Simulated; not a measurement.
# Calculated records

4-layer 1T-CaBr2 (AA) in a perpendicular field. The cell holds 12 atoms: 8 Br and 4 Ca. Cell: a = 4.213 Å, b = 4.213 Å, c = 39.910 Å, α = 90.0°, β = 90.0°, γ = 120.0°. Regions: layer 1: 1T-CaBr2, 3 atoms (2 Br and 1 Ca); layer 2: 1T-CaBr2, 3 atoms (2 Br and 1 Ca); layer 3: 1T-CaBr2, 3 atoms (2 Br and 1 Ca); layer 4: 1T-CaBr2, 3 atoms (2 Br and 1 Ca). Vacuum lies along c. The calculation used plane-wave DFT, PBE-D3(BJ), built-in PAW (set soft_1); PAW set soft_1 (and 1 further level or step), with cutoff 420 eV, 12×12×1 k-mesh, smearing width 0.02585 eV, 4 layers, stack 4-layer 1T-CaBr2 (AA), PAW set soft 1 in one of its runs. The gap without field is 4.54 eV. The ionisation energy, upper face is 7.28 eV. The electron affinity, upper face is 2.75 eV and the equivalent conductor thickness, atoms held is 16.8 Å. It took 6 runs, 5 min in all on 4 threads of Intel Xeon Platinum 8488C (Sapphire Rapids), shared host (the runs of this entry). The induced dipole equals that of a perfect conductor 16.78 Å thick, while the outer atoms lie 21.91 Å apart; an out-of-plane ε follows only once a thickness t is chosen, by 1 − 1/ε = 16.78 Å / t. The gap goes from 4.54 eV to 3.05 eV at 0.3 V/Å. In a field the lowest empty level of a wide-gap layer can be a state in the vacuum, whose place depends on the cell. The program's warnings: xc potential rough in thin density. Semilocal functionals give gaps that are too small, and excitons are not included. Spin-orbit coupling is left out.

[Hosts, paths, dates, database ids (printed as entryN), source tags and the programs' standing remarks are cut or masked in the printed files.]

[Maps of the electrostatic potential energy from the program leave out the sawtooth potential of an applied field or a dipole correction, so their vacuum need not be flat; planar profiles and work functions include it.]
